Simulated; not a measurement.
# B on Ag(100): change of the work function, part 2 of 2

How does B on the hollow site change the work function of Ag(100) as the layer fills?

Plane-wave DFT, PBE, built-in PAW.

So far, work function, upper face (eV): step 2 (the clean slab) 4.20; step 3 (17 atoms, coverage 0.25 ML, cell 2x2) 4.74; step 4 (18 atoms, coverage 0.5 ML, cell 2x2) 5.00; step 5 (5 atoms, coverage 1 ML, cell 1x1) 4.46.

## (6) Work function against coverage

This step: plane-wave DFT, PBE, built-in PAW; work function against coverage.

The runs are now put side by side.

This step gave:

- work function of the clean face: 4.204 eV
- largest change of the work function: 0.7981 eV

Work function of the covered face against coverage:

```csv
coverage (adsorbates/nm²),work function of the covered face (eV)
0.00,4.20
2.99,4.74
5.98,5.00
11.96,4.46
```

The dipole per adsorbate comes from the change of the cell's dipole. Coverage, by row:

```csv
coverage (1/nm²),coverage (ML),work function (eV),change (eV),"dipole per adsorbate, positive end outwards (debye)",mean height of the added atoms over the highest substrate atom (Å)
2.989,0.25,4.735,0.5309,-0.417,0.1755
5.978,0.5,5.002,0.7981,-0.305,0.4208
11.96,1,4.463,0.2593,-0.074,0.4078
```

## (7) The slab at 0.25 ML, atoms frozen

This step: plane-wave DFT, PBE, built-in PAW.

System of this step: Ag16B (B/Ag(100)). The cell holds 17 atoms: 16 Ag and 1 B. Cell: a = 5.784 Å, b = 5.784 Å, c = 25.264 Å, α = 90.0°, β = 90.0°, γ = 90.0°. Vacuum lies along c.

To see where the charge goes, the covered slab, the bare substrate and the adsorbate layer are each run at the same frozen positions and on the same grid.

File input.yaml:

```yaml
crystal:
  lattice:
    - [5.7841334702, 0.0, 0.0]
    - [0.0, 5.7841334702, 0.0]
    - [0.0, 0.0, 25.2641139449]
  atoms:
    - { symbol: Ag, position: [0.25, 0.25, 0.3562365187] }
    - { symbol: Ag, position: [0.0, 0.0, 0.4371813721] }
    - { symbol: Ag, position: [0.25, 0.25, 0.5207986764] }
    - { symbol: Ag, position: [-0.0105000257, -0.0105000257, 0.6068946405] }
    - { symbol: Ag, position: [0.25, 0.75, 0.3562365187] }
    - { symbol: Ag, position: [0.0, 0.5, 0.4371813721] }
    - { symbol: Ag, position: [0.25, 0.75, 0.5207349634] }
    - { symbol: Ag, position: [-0.0105000257, 0.5105000257, 0.6068946405] }
    - { symbol: Ag, position: [0.75, 0.25, 0.3562365187] }
    - { symbol: Ag, position: [0.5, 0.0, 0.4371813721] }
    - { symbol: Ag, position: [0.75, 0.25, 0.5207349634] }
    - { symbol: Ag, position: [0.5105000257, -0.0105000257, 0.6068946405] }
    - { symbol: Ag, position: [0.75, 0.75, 0.3562365187] }
    - { symbol: Ag, position: [0.5, 0.5, 0.4371813721] }
    - { symbol: Ag, position: [0.75, 0.75, 0.5219656996] }
    - { symbol: Ag, position: [0.5105000257, 0.5105000257, 0.6068946405] }
    - { symbol: B, position: [0.25, 0.25, 0.6138420535] }
kpoints:
  mp_grid: { grid: [5, 5, 1] }
hamiltonian:
  xc: pbe
scf:
  occupations: { method: fermi_dirac, width: 0.1 }
  convergence: { dr2_threshold: 1.0e-08 }
efield:
  axis: 3
  dipole_correction: true
  ramp_position: 0.97
  ramp_width: 0.06
output:
  write_potential: true
  write_density: true
  volumetric_format: npy
```

Started as:

```bash
$ dft run input.yaml --threads 4 --pin off --max-ram 12288MiB --backend cpu --events-out ev --progress --plain --runs-dir out
```

Wall time 35 s (4 threads of Arm Neoverse V2, shared host); peak memory 3.2 GiB.

Numbers from this step:

```yaml
energy_at_zero_smearing: -121599.2673 eV
work_function_upper_face: 4.735 eV
work_function_lower_face: 4.256 eV
dipole_along_the_normal: -0.08842 e·Å
step_between_the_vacuum_levels: 0.4783 eV
```

The work function of the upper face is 4.73 eV.

## (8) The substrate of the 0.25 ML cell alone

System of this step: B/Ag(100), substrate alone, atoms held. The cell holds 16 atoms: 16 Ag. Cell: a = 5.784 Å, b = 5.784 Å, c = 25.264 Å, α = 90.0°, β = 90.0°, γ = 90.0°. Vacuum lies along c.

The second part, atoms unmoved.

Changes to input.yaml since step 7:

```diff
@@ -22,3 +22,2 @@
     - { symbol: Ag, position: [0.5105000257, 0.5105000257, 0.6068946405] }
-    - { symbol: B, position: [0.25, 0.25, 0.6138420535] }
 kpoints:
```

Wall time 31 s (4 threads); peak memory 3.1 GiB.

Numbers from this step:

```
energy at zero smearing        : -121445.2263 eV
work function, upper face      : 4.248 eV
work function, lower face      : 4.209 eV
dipole along the normal        : -0.007240 e·Å
step between the vacuum levels : 0.03916 eV
```

The work function of the upper face is 4.25 eV.

## (9) The adsorbate layer of the 0.25 ML cell alone

System of this step: B/Ag(100), adsorbate layer alone, atoms held. The cell holds 1 atom: 1 B. Its edges and angles: a = 5.784 Å, b = 5.784 Å, c = 25.264 Å, α = 90.0°, β = 90.0°, γ = 90.0°. Vacuum lies along c.

The third part; a free layer of atoms may carry a moment, so spin is on.

input.yaml, the sections that differ from step 8:

```yaml
crystal:
  lattice:
    - [5.7841334702, 0.0, 0.0]
    - [0.0, 5.7841334702, 0.0]
    - [0.0, 0.0, 25.2641139449]
  atoms:
    - { symbol: B, position: [0.25, 0.25, 0.6138420535], spin: 1.0 }
magnetization:
  spin_polarized: true
# kpoints, hamiltonian, scf, efield, output: as in step 8
```

Run time: 4.2 s. Hardware: 4 threads; peak memory 0.8 GiB; 15 s of CPU time.

This step gave:

```
energy at zero smearing   : -149.6315 eV
total moment              : 0.9988 μB
site moments              : 0.9626 μB
work function, upper face : 4.015 eV
dipole along the normal   : 3.44e-7 e·Å
```

Site moment by atom:

```csv
atom,site moment (μB)
B1,0.963
```

The free layer carries a moment of 1.0 μB a cell.

## (10) Density difference at 0.25 ML

This step: plane-wave DFT, PBE, built-in PAW; density difference on adsorption.

The densities of the parts are taken from that of the whole and averaged over planes; the first moment of what is left gives the step in the potential.

This step gave:

* largest charge moved: -0.002921 e/Å²
* potential step from the moved charge: 0.4387 eV

The electron density difference oscillates, so the rows of the table below give means over windows of 1.54 Å about each position, cut where the curve ends. Its maxima inside the range that stand out by 2 % of the span (Å: e/Å³): 10.5: 7.8e-5, 11.8: 4.3e-4, 12.8: -2.1e-5, 13.3: 1.6e-4, 14.5: 0.00239, 16.1: 0.00337. Its minima: 10.0: -2.0e-4, 10.9: -2.2e-4, 12.5: -5.5e-4, 13.1: -2.5e-4, 13.8: -0.00126, 15.3: -0.00735.

Planar mean, whole system less its parts. Electron density difference against z; means over each step:

z (Å), electron density difference (e/Å³) and a bar from the least value:
```
     2.31    0.00000 #############
     3.85    0.00000 #############
     5.39   -0.00001 #############
     6.93    0.00000 #############
     8.47    0.00004 ##############
    10.01   -0.00004 #############
    11.55    0.00009 ###############
    13.09   -0.00037 #######
    14.63   -0.00077 
    16.17    0.00096 ##############################
    17.71    0.00011 ###############
    19.25   -0.00002 #############
    20.79    0.00000 #############
    22.33    0.00000 #############
```

Planar mean, whole system less its parts. Electrons moved below z against z:

```csv
z (Å),electrons moved below z (e/Å²)
3,-6.3e-8
4,-4.7e-7
5,-2.8e-6
6,-1.2e-5
7,-3.0e-5
8,3.7e-5
9,6.1e-5
10,1.5e-5
11,-5.3e-5
12,1.7e-4
13,-5.9e-5
14,-4.4e-4
15,4.3e-4
16,-0.00227
17,-3.5e-5
18,4.4e-5
19,8.9e-6
20,1.3e-6
21,1.3e-7
```

## (11) A changed input

This step: plane-wave DFT, PBE, built-in PAW.

System of this step: Ag4B (B/Ag(100)). The cell holds 5 atoms: 4 Ag and 1 B. Its edges and angles: a = 2.892 Å, b = 2.892 Å, c = 25.264 Å, α = 90.0°, β = 90.0°, γ = 90.0°. Vacuum lies along c.

An input spoilt on purpose, to show how the run answers: it repeats the earlier run at 1 ML with scf.occupations from method: fermi_dirac, width: 0.1 to method: fixed, and scf.max_iter set to 80.

File input.yaml:

```yaml
crystal:
  lattice:
    - [2.8920667351, 0.0, 0.0]
    - [0.0, 2.8920667351, 0.0]
    - [0.0, 0.0, 25.2641139449]
  atoms:
    - { symbol: Ag, position: [0.5, 0.5, 0.3562365187] }
    - { symbol: Ag, position: [0.0, 0.0, 0.4371813721] }
    - { symbol: Ag, position: [0.5, 0.5, 0.5208653162] }
    - { symbol: Ag, position: [0.0, 0.0, 0.60297162] }
    - { symbol: B, position: [0.5, 0.5, 0.6437634813] }
kpoints:
  mp_grid: { grid: [10, 10, 1] }
hamiltonian:
  xc: pbe
scf:
  occupations: { method: fixed }
  convergence: { dr2_threshold: 1.0e-08 }
  max_iter: 80
efield:
  axis: 3
  dipole_correction: true
  ramp_position: 0.97
  ramp_width: 0.06
relax:
  f_tol: 0.02
  max_steps: 60
  constraints: [{ sites: [0, 1] }]
output:
  bader: true
  write_potential: true
  write_density: true
  volumetric_format: npy
```

It took 0.04 s on 4 threads; peak memory 0.068 GiB.

The input was rejected at the start.

The program's message: “Error: inconsistent input (scf.occupations.method, magnetization): a σ = 0 step fill (method: fixed, or a smearing width below the step floor) cannot realise an odd electron count (79) without a locke …”

The fault put into the input: fixed occupations, which need whole filled bands.

## (12) Varying the input

System of this step: Ag(100). The cell holds 4 atoms: 4 Ag. Cell: a = 2.892 Å, b = 2.892 Å, c = 24.135 Å, α = 90.0°, β = 90.0°, γ = 90.0°. Vacuum lies along c.

Another changed input: it repeats the earlier run at 0 ML with scf.eigensolver.kind to davidson, basis.precision to f64, scf.n_extra_bands to 16 and kpoints.mp_grid.grid from [10, 10, 1] to [5, 5, 1].

input.yaml, the sections that differ from step 11:

```yaml
crystal:
  lattice:
    - [2.8920667351, 0.0, 0.0]
    - [0.0, 2.8920667351, 0.0]
    - [0.0, 0.0, 24.135]
  atoms:
    - { symbol: Ag, position: [0.5, 0.5, 0.3729024239] }
    - { symbol: Ag, position: [0.0, 0.0, 0.4576341413] }
    - { symbol: Ag, position: [0.5, 0.5, 0.5423658587] }
    - { symbol: Ag, position: [0.0, 0.0, 0.6270975761] }
kpoints:
  mp_grid: { grid: [5, 5, 1] }
scf:
  occupations: { method: fermi_dirac, width: 0.1 }
  convergence: { dr2_threshold: 1.0e-08 }
  eigensolver: { kind: davidson }
  n_extra_bands: 16
output:
  write_potential: true
  write_density: true
  volumetric_format: npy
basis:
  precision: f64
# hamiltonian, efield, relax: as in step 11
```

Elapsed: 7.5 s, on 4 threads; peak memory 0.49 GiB.

```csv
quantity,this run,earlier run,difference
"work function, upper face (eV)",4.406,4.204,0.20
dipole along the normal (e·Å),-3.27e-4,-4.57e-4,1.3e-4
```

What moves beyond 0.01 in its unit (for the dipole 0.5 % and 5e-5 e·Å): work function, upper face (+0.202 eV) and dipole along the normal (+0.00013 e·Å).

The change shows in the results, which are not taken further.

## (13) What came out

| Item | Value |
| --- | --- |
| work function of the clean face | 4.20 eV |
| work function at 0.25 ML | 4.74 eV |
| work function at 0.5 ML | 5.00 eV |
| work function at 1 ML | 4.46 eV |
| dipole per adsorbate at 0.25 ML, positive end outwards | -0.42 D |
| step of the potential from the moved charge at 0.25 ML, upper less lower side, atoms held | 0.439 eV |

**Reading.** B raises the work function of Ag(100) at the lowest coverage, by 0.53 eV: the adsorbate layer has its negative end outwards. The dipole per adsorbate falls from 0.42 to 0.07 D as the layer fills. Neighbouring dipoles depolarise each other, and heights and bonding change with coverage too. At some coverage the adsorbate ends level with or under the highest substrate atom. The slab has 4 layers, at the tabulated experimental lattice constant, one starting site was run, and quantum-size effects of a slab this thin can reach one or two tenths of an eV.

[Logs are printed without paths, hosts, clocks, repeated set-up lines and the standing remarks that a program may print on its own settings, such as how far it seeks lower states.]

[Hosts, paths, dates, database ids (printed as entryN), source tags and the programs' standing remarks are cut or masked in the printed files.]

[Maps of the electrostatic potential energy from the program leave out the sawtooth potential of an applied field or a dipole correction, so their vacuum need not be flat; planar profiles and work functions include it.]
